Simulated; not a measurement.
## K on Al(111): change of the work function

Wanted: Δφ(θ) for K/Al(111), starting from the fcc site.

Main program and level: unnamed code; plane-wave DFT, RPBE, built-in PAW.

## (1) The starting structure

The cell holds 4 atoms: 4 Al. Its edges and angles: a = 2.864 Å, b = 2.864 Å, c = 25.015 Å, α = 90.0°, β = 90.0°, γ = 60.0°. Vacuum lies along c.

## (2) The clean slab

The bare slab comes first, as the zero from which every change is counted. The two lowest layers are held at bulk places and the upper ones relax. The dipole correction removes the false field that a one-sided slab makes across the periodic vacuum, so each face gets a flat vacuum level of its own.

The input, input.yaml:

```yaml
crystal:
  lattice:
    - [2.8637824638, 0.0, 0.0]
    - [1.4318912319, 2.4801083646, 0.0]
    - [0.0, 0.0, 25.0148057707]
  atoms:
    - { symbol: Al, position: [0.0, 0.0, 0.3597869231] }
    - { symbol: Al, position: [0.3333333333, 0.3333333333, 0.4532623077] }
    - { symbol: Al, position: [0.6666666667, 0.6666666667, 0.5467376923] }
    - { symbol: Al, position: [0.0, 0.0, 0.6402130769] }
kpoints:
  mp_grid: { grid: [12, 12, 1] }
hamiltonian:
  xc: rpbe
scf:
  occupations: { method: fermi_dirac, width: 0.1 }
  convergence: { dr2_threshold: 1.0e-08 }
efield:
  axis: 3
  dipole_correction: true
  ramp_position: 0.97
  ramp_width: 0.06
relax:
  f_tol: 0.02
  max_steps: 60
  constraints: [{ sites: [0, 1] }]
output:
  write_potential: true
  write_density: true
  volumetric_format: npy
```

Run with:

```
$ dft run input.yaml --threads 4 --pin off --max-ram 6144MiB --backend cpu --events-out ev --progress --plain --runs-dir out
```

Numbers of over 12 decimals in the logs are rounded to 6 here.

Log:

```text
Engine: dft, aarch64-unknown-linux-gnu
Pseudopotentials: kind: paw
Pseudopotential: Al, paw, valence charge 3, recommended cutoff 420 eV (normal), Al.paw
Functional definition: RPBE
  parameter kappa = 0.804
  parameter beta = 0.066725
  exchange = rpbe_x(kappa = kappa, mu = beta*pi^2/3)
  correlation = pbe_c(beta = beta)
Crystal: 4 atoms, lattice volume = 177.667 Å³
Basis set: ecut = 420 eV, 3467 PW (Γ), exchange–correlation on 40×40×360 points (8 copies of the dense FFT grid, shifted against one another)
Bands: 10, of which v1, the nominal top of the filled ones, is band 6 counted from 1 (5 counted from 0)
Symmetry: 6 space group operations
k-points: 19 of 144 (time reversal used)
Non-local potential: Al, projectors of the file, l = 0: 2, l = 1: 2, l = 2: 1
PAW form: soft (Blöchl's): semilocal exchange-correlation on the pseudo side does not see the compensation charge
PAW frozen core: Al, regenerated for the run's functional, and the local potential with it (the file was generated under x = pbe(κ = 0.804, μ = 0.219515), c = pbe(β = 0.066725))
PAW one-centre angular grid: Al, 110 points (default); XC on 64 Gauss nodes
Initial density: superposition of atomic densities (neutral atoms: chi_scale 0, normalization atom), corrected by the library's trained network
Initial wavefunctions: pseudopotential atomic-orbital guess
Functional: x = rpbe, c = pbe(β = 0.066725)
SCF iter   1: F=—  HF=-2161.117334 eV  |F-HF|=—  |Δ(HF+E_count)|=         —  Δρ=1.72e-3  dr2=3.61e-2  ethr=1.77e-3  p=-0.000 e·Å  D=-1.79e-14 V/Å  ΔV_dip=0.00 eV  dr2_dipole=1.07e-6  V_vac-E_F(+/−)=3.86/3.86 eV  ⟨swp⟩=8.3  Hψ=1728  notcnv=0
efield: sawtooth ramp at fractional position 0.9700 (set: `efield.ramp_position`, or a place that a band, a saddle search or an elastic batch's reference lends), width 0.0600; the density the first Hamiltonian is built on has a dipole p = -0.000 e·Å; the dipole correction subtracts the counter field D = -1.79e-14 V/Å, which shifts the + side's vacuum level by +0.00 eV against the − side's; the planar-averaged density in the ramp window peaks in size at 6.8e-6 e/Å³
preconditioner: auto → LDOS  [metal: Δε(μ)=0.106 eV  Ē_g=6.474 eV  σ=0.100 eV  W_gap=0.25  n_scr=12 (ndim 8)  ℏωp=9.7 eV  f_vac=0.517  D(μ)=1.92/eV (n_scr^D=10)  β→1.0]
SCF iter   2: F=—  HF=-2161.113509 eV  |F-HF|=—  |Δ(HF+E_count)|=   3.82e-3  Δρ=4.40e-4  dr2=4.88e-4  ethr=3.01e-4  p=-0.000 e·Å  D=-2.33e-5 V/Å  ΔV_dip=0.00 eV  dr2_dipole=8.63e-7  V_vac-E_F(+/−)=3.96/3.96 eV  ⟨swp⟩=1.6  Hψ=378  notcnv=0
SCF iter   3: F=—  HF=-2161.113646 eV  |F-HF|=—  |Δ(HF+E_count)|=   1.37e-4  Δρ=1.47e-4  dr2=1.71e-4  ethr=4.07e-6  p=-0.000 e·Å  D=-9.78e-6 V/Å  ΔV_dip=0.00 eV  dr2_dipole=9.39e-10  V_vac-E_F(+/−)=3.97/3.97 eV  ⟨swp⟩=2.6  Hψ=387  notcnv=0
SCF iter   4: F=—  HF=-2161.113642 eV  |F-HF|=—  |Δ(HF+E_count)|=   4.80e-6  Δρ=3.03e-5  dr2=5.44e-6  ethr=1.42e-6  p=-0.000 e·Å  D=-4.61e-6 V/Å  ΔV_dip=0.00 eV  dr2_dipole=1.66e-9  V_vac-E_F(+/−)=3.97/3.97 eV  ⟨swp⟩=2.6  Hψ=308  notcnv=0
SCF iter   5: F=—  HF=-2161.113566 eV  |F-HF|=—  |Δ(HF+E_count)|=   7.58e-5  Δρ=6.95e-6  dr2=1.80e-7  ethr=4.53e-8  p=-0.000 e·Å  D=-1.91e-6 V/Å  ΔV_dip=0.00 eV  dr2_dipole=3.46e-11  V_vac-E_F(+/−)=3.97/3.97 eV  ⟨swp⟩=2.3  Hψ=319  notcnv=0
SCF iter   6: F=—  HF=-2161.113566 eV  |F-HF|=—  |Δ(HF+E_count)|=   2.90e-7  Δρ=1.71e-6  dr2=2.04e-8  ethr=8.33e-11  p=-0.000 e·Å  D=-8.23e-7 V/Å  ΔV_dip=0.00 eV  dr2_dipole=5.17e-13  V_vac-E_F(+/−)=3.97/3.97 eV  ⟨swp⟩=10.1  Hψ=1371  notcnv=0
SCF iter   7: F=-2161.113566 eV  HF=-2161.113566 eV  |F-HF|=1.51e-9  |Δ(HF+E_count)|=   3.52e-8  Δρ=3.71e-7  dr2=1.07e-9  ethr=8.33e-11  p=-0.000 e·Å  D=-1.42e-7 V/Å  ΔV_dip=0.00 eV  dr2_dipole=1.71e-13  V_vac-E_F(+/−)=3.97/3.97 eV  ⟨swp⟩=8.9  Hψ=1195  notcnv=0
SCF 1 converged in 7 iterations: F = -2161.113566 eV  dr2 = 1.07e-9
  greatest PAW one-centre occupation: 0.456 electrons in one spin orbital (limit 2), on the Al atom at site 0 (counted from 0), in its partial waves of l = 0
relax step   1: F+E_penalty+E_count = -2161.11356617 eV  Δ(F+E_penalty+E_count) = +0.000e0 eV  max|allowed force component| = 1.288e-1 eV/Å  Δτ_max = 0.0000 Å  (7 SCF iters, accepted)
Initial density: handed on by an earlier stage of this run
Initial wavefunctions: those handed on with the density
iter 1 solved again at ethr=9.11e-5 eV; its pass at ethr=3.10e-3 eV (dr2=1.09e-2 eV) is discarded
SCF iter   1: F=—  HF=-2161.115882 eV  |F-HF|=—  |Δ(HF+E_count)|=         —  Δρ=6.89e-4  dr2=1.08e-2  ethr=9.11e-5  p=-0.000 e·Å  D=-1.42e-7 V/Å  ΔV_dip=0.00 eV  dr2_dipole=1.94e-3  V_vac-E_F(+/−)=3.97/3.97 eV  ⟨swp⟩=1.2  Hψ=903  notcnv=0
efield: sawtooth ramp at fractional position 0.9700 (set: `efield.ramp_position`, or a place that a band, a saddle search or an elastic batch's reference lends), width 0.0600; the density the first Hamiltonian is built on has a dipole p = -0.000 e·Å; the dipole correction subtracts the counter field D = -1.42e-7 V/Å, which shifts the + side's vacuum level by +0.00 eV against the − side's; the planar-averaged density in the ramp window peaks in size at 1.5e-7 e/Å³
preconditioner: auto → LDOS  [metal: Δε(μ)=0.107 eV  Ē_g=6.449 eV  σ=0.100 eV  W_gap=0.25  n_scr=12 (ndim 8)  ℏωp=9.7 eV  f_vac=0.517  D(μ)=1.94/eV (n_scr^D=10)  β→1.0]
SCF iter   2: F=—  HF=-2161.114862 eV  |F-HF|=—  |Δ(HF+E_count)|=   1.02e-3  Δρ=4.01e-4  dr2=8.16e-4  ethr=9.01e-5  p=-0.000 e·Å  D=-5.36e-5 V/Å  ΔV_dip=0.00 eV  dr2_dipole=1.86e-5  V_vac-E_F(+/−)=3.97/3.97 eV  ⟨swp⟩=2.6  Hψ=288  notcnv=0
SCF iter   3: F=—  HF=-2161.114797 eV  |F-HF|=—  |Δ(HF+E_count)|=   6.56e-5  Δρ=8.35e-5  dr2=1.22e-4  ethr=6.80e-6  p=0.000 e·Å  D=2.93e-4 V/Å  ΔV_dip=-0.01 eV  dr2_dipole=1.75e-5  V_vac-E_F(+/−)=3.96/3.97 eV  ⟨swp⟩=2.3  Hψ=341  notcnv=0
SCF iter   4: F=—  HF=-2161.114783 eV  |F-HF|=—  |Δ(HF+E_count)|=   1.40e-5  Δρ=1.96e-5  dr2=8.51e-6  ethr=1.02e-6  p=0.000 e·Å  D=3.31e-4 V/Å  ΔV_dip=-0.01 eV  dr2_dipole=1.26e-6  V_vac-E_F(+/−)=3.96/3.97 eV  ⟨swp⟩=1.8  Hψ=278  notcnv=0
SCF iter   5: F=—  HF=-2161.114738 eV  |F-HF|=—  |Δ(HF+E_count)|=   4.49e-5  Δρ=3.83e-6  dr2=7.25e-8  ethr=7.09e-8  p=0.000 e·Å  D=3.36e-4 V/Å  ΔV_dip=-0.01 eV  dr2_dipole=3.87e-9  V_vac-E_F(+/−)=3.96/3.97 eV  ⟨swp⟩=2.0  Hψ=269  notcnv=0
SCF iter   6: F=-2161.114738 eV  HF=-2161.114738 eV  |F-HF|=8.70e-9  |Δ(HF+E_count)|=   8.78e-8  Δρ=7.68e-7  dr2=2.35e-9  ethr=8.33e-11  p=0.000 e·Å  D=3.41e-4 V/Å  ΔV_dip=-0.01 eV  dr2_dipole=1.16e-10  V_vac-E_F(+/−)=3.96/3.97 eV  ⟨swp⟩=10.2  Hψ=1378  notcnv=0
SCF 2 converged in 6 iterations: F = -2161.114738 eV  dr2 = 2.35e-9
  greatest PAW one-centre occupation: 0.456 electrons in one spin orbital (limit 2), on the Al atom at site 3 (counted from 0), in its partial waves of l = 0
relax step   2: F+E_penalty+E_count = -2161.11473810 eV  Δ(F+E_penalty+E_count) = -1.172e-3 eV  max|allowed force component| = 5.958e-2 eV/Å  Δτ_max = 0.0311 Å  (6 SCF iters, accepted)
SCF iter   1: F=—  HF=-2161.115231 eV  |F-HF|=—  |Δ(HF+E_count)|=         —  Δρ=2.18e-4  dr2=1.05e-3  ethr=8.73e-5  p=0.000 e·Å  D=3.41e-4 V/Å  ΔV_dip=-0.01 eV  dr2_dipole=1.79e-4  V_vac-E_F(+/−)=3.96/3.97 eV  ⟨swp⟩=3.0  Hψ=664  notcnv=0
efield: sawtooth ramp at fractional position 0.9700 (set: `efield.ramp_position`, or a place that a band, a saddle search or an elastic batch's reference lends), width 0.0600; the density the first Hamiltonian is built on has a dipole p = 0.000 e·Å; the dipole correction subtracts the counter field D = 3.41e-4 V/Å, which shifts the + side's vacuum level by -0.01 eV against the − side's; the planar-averaged density in the ramp window peaks in size at 1.4e-7 e/Å³
preconditioner: auto → LDOS  [metal: Δε(μ)=0.112 eV  Ē_g=6.450 eV  σ=0.100 eV  W_gap=0.26  n_scr=12 (ndim 8)  ℏωp=9.7 eV  f_vac=0.517  D(μ)=1.89/eV (n_scr^D=10)  β→1.0]
SCF iter   2: F=—  HF=-2161.115122 eV  |F-HF|=—  |Δ(HF+E_count)|=   1.09e-4  Δρ=1.31e-4  dr2=8.71e-5  ethr=8.73e-6  p=0.000 e·Å  D=3.59e-4 V/Å  ΔV_dip=-0.01 eV  dr2_dipole=4.89e-7  V_vac-E_F(+/−)=3.96/3.97 eV  ⟨swp⟩=1.8  Hψ=377  notcnv=0
SCF iter   3: F=—  HF=-2161.115064 eV  |F-HF|=—  |Δ(HF+E_count)|=   5.86e-5  Δρ=2.13e-5  dr2=8.88e-6  ethr=7.26e-7  p=0.000 e·Å  D=2.60e-4 V/Å  ΔV_dip=-0.01 eV  dr2_dipole=1.84e-6  V_vac-E_F(+/−)=3.97/3.97 eV  ⟨swp⟩=2.5  Hψ=342  notcnv=0
SCF iter   4: F=—  HF=-2161.115063 eV  |F-HF|=—  |Δ(HF+E_count)|=   2.15e-7  Δρ=4.67e-6  dr2=4.63e-7  ethr=7.40e-8  p=0.000 e·Å  D=2.36e-4 V/Å  ΔV_dip=-0.01 eV  dr2_dipole=8.96e-8  V_vac-E_F(+/−)=3.97/3.97 eV  ⟨swp⟩=1.7  Hψ=261  notcnv=0
SCF iter   5: F=-2161.115064 eV  HF=-2161.115064 eV  |F-HF|=1.27e-8  |Δ(HF+E_count)|=   3.74e-8  Δρ=1.01e-6  dr2=2.08e-9  ethr=8.33e-11  p=0.000 e·Å  D=2.31e-4 V/Å  ΔV_dip=-0.01 eV  dr2_dipole=9.51e-11  V_vac-E_F(+/−)=3.97/3.97 eV  ⟨swp⟩=8.5  Hψ=1424  notcnv=0
SCF 3 converged in 5 iterations: F = -2161.115064 eV  dr2 = 2.08e-9
relax step   3: F+E_penalty+E_count = -2161.11506352 eV  Δ(F+E_penalty+E_count) = -3.254e-4 eV  max|allowed force component| = 8.344e-4 eV/Å  Δτ_max = 0.0093 Å  (5 SCF iters, accepted)
NSCF: frozen V_eff on 19 k-points
the band table was solved once a step of the walk had ended and its energy, with any forces and stress, was formed, with the checks that follow a solve (2053 applications of the Hamiltonian). They found nothing against the state; the energy, forces and stress were not computed again (output.eigenvalues in the input reference)
WARN: The input density's exchange-correlation potential varies sharply where the density is thin. Do not read a vacuum level from v_tot or v_xc, or from such a field of the output density. On a cell that repeats whose density bears no net charge and no dipole along the vacuum's axis use v_es (v_loc + v_h of the components); under efield.dipole_correction with no amplitude use v_es + v_field, which holds any external [...]
SCF converged after 5 iterations
Free energy (F): -2161.115064 eV
Harris-Foulkes:  -2161.115064 eV  (|F-HF|=1.27e-8)
Internal energy: -2161.052705 eV  (E = F + TS)
E sigma→0 (E₀):  -2161.083884 eV
Entropy (-TS):   -0.062358 eV (-15.590 meV/atom)
Fermi energy:    0.550018 eV
Dipole field:    D = 0.000217 V/Å  (p = 0.000213 e·Å, saw-weighted, corrected)
Work function:   Φ+ = 3.9658 eV   Φ− = 3.9713 eV
Levels:          The Fermi level and band energies are counted from a zero that moves with the ramp; work functions are not
--- Per-component energies (eV) ---
  E_band       = -43.297804
  E_kinetic    = 87.157839
  E_local      = -2982.874291  (includes V_loc(G=0)·N_el)
  E_nonlocal   = 40.169008
  E_hartree    = 1469.040824
  E_xc         = -157.134852
  E_vxc        = -112.293217  (∫ρ·V_xc dr)
  E_paw        = -1880.162865  (= ΣΔE_a)
  E_vpaw       = -13.539286  (= ΣTr[D̂ρ^β])
  E_aug_tail   = -0.000006  (compensation charges beyond the density's cutoff)
  E_efield     = 0.000000  (sawtooth field / dipole correction)
  E_vefield    = 0.000012  (∫n·V_field dr)
  E_ewald      = 1262.820683
  E_core_change = -0.069045  (= ΣΔE_core)
  E_smearing   = -0.062358  (= −TS)
  E_closure    = -0.000000  (closes the sum)
  Σ components = -2161.115064   (vs F -2161.115064, Δ=0.00e0)
--- Forces (eV/Å), atoms counted from 1 ---
  atom   1  Al     0.00000000     0.00000000    -0.06534916
  atom   2  Al     0.00000000     0.00000000     0.06493921
  atom   3  Al     0.00000000    -0.00000000    -0.00041305
  atom   4  Al     0.00000000    -0.00000000     0.00083437
  max |Σ_I F_I| component: 1.14e-5 eV/Å
--- Band table (eV; the first three rows and the last of 19) ---
  k-point 0: bands = ["-10.1920", "-9.1335", "-7.5318", "-5.3025", "-2.8505", "0.0533", "2.6128", "3.9582", "4.4131", "5.4041"]
  k-point 1: bands = ["-10.0253", "-8.9677", "-7.3672", "-5.1382", "-2.6937", "0.2091", "2.7683", "4.1222", "4.5786", "5.5663"]
  k-point 2: bands = ["-9.5264", "-8.4714", "-6.8746", "-4.6474", "-2.2241", "0.6703", "3.2148", "4.5963", "5.0570", "5.7627"]
  k-point 18: bands = ["-2.4813", "-2.3917", "-2.3883", "-1.5176", "-1.4970", "-1.3615", "-0.0801", "-0.0779", "0.9655", "2.4590"]
--- Relaxed structure (3 steps of the walk, 3 accepted, 0 SCFs on fresh bases) ---
  F+E_penalty+E_count = -2161.11506352 eV   max|allowed force component| = 8.344e-4 eV/Å
  atoms:
    - { symbol: Al, position: [0.0, 0.0, 0.3597869231] }
    - { symbol: Al, position: [0.333333, 0.333333, 0.453262] }
    - { symbol: Al, position: [0.666667, 0.666667, 0.545867] }
    - { symbol: Al, position: [0, 0, 0.640320] }
```

Wall time 2.9 s (4 threads of Arm Neoverse V1, shared host); peak memory 0.38 GiB.

Step by step:

```tsv
step	energy less that of the first step (eV)	largest force component (eV/Å)
1	0.0000	0.1288
2	-0.0012	0.0596
3	-0.0015	0.0008
```

Forces are held to the 6 operations that the run works with; a distortion that breaks them can't arise in this run.

The atoms that moved most (Å):

```tsv
atom	dx	dy	dz	length
Al3	0.000	0.000	-0.022	0.022
```

The relaxed structure:

```xyz
4
Lattice="2.8638 0.0000 0.0000 1.4319 2.4801 0.0000 0.0000 0.0000 25.0148" Properties=species:S:1:pos:R:3
Al    0.0000    0.0000    9.0000
Al    1.4319    0.8267   11.3383
Al    2.8638    1.6534   13.6548
Al    0.0000    0.0000   16.0175
```

This step gave:

| Property | Result |
| --- | --- |
| energy at zero smearing | -2161.0839 eV |
| work function, upper face | 3.966 eV |
| dipole along the normal | 2.13e-4 e·Å |

Running mean over 2.338 Å of the planar mean; the ramp of the sawtooth is left out. The electron's electrostatic potential energy less the Fermi level by z:

```tsv
z (Å)	electron's electrostatic potential energy less the Fermi level (eV)
3.5	3.97
4.0	3.97
4.5	3.97
5.0	3.96
5.5	3.94
6.0	3.87
6.5	3.64
7.0	2.86
7.5	0.947
8.0	-1.41
8.5	-3.51
9.0	-4.44
9.5	-4.59
10.0	-4.62
10.5	-4.64
11.0	-4.65
11.5	-4.66
12.0	-4.71
12.5	-4.73
13.0	-4.71
13.5	-4.65
14.0	-4.60
14.5	-4.54
15.0	-4.52
15.5	-4.52
16.0	-4.44
16.5	-3.56
17.0	-1.49
17.5	0.862
18.0	2.80
18.5	3.62
19.0	3.86
19.5	3.93
20.0	3.96
20.5	3.96
21.0	3.96
21.5	3.97
```

The relaxation took 3 steps and lowered the energy by 0.0015 eV; the largest force on the free atoms ends at 8.3e-4 eV/Å.

The work function of the upper face is 3.97 eV.

(Part 1 of 5 ends here.)

[Logs are printed without paths, hosts, clocks, repeated set-up lines and the standing remarks that a program may print on its own settings, such as how far it seeks lower states.]

[Hosts, paths, dates, database ids (printed as entryN), source tags and the programs' standing remarks are cut or masked in the printed files.]

[Maps of the electrostatic potential energy from the program leave out the sawtooth potential of an applied field or a dipole correction, so their vacuum need not be flat; planar profiles and work functions include it.]
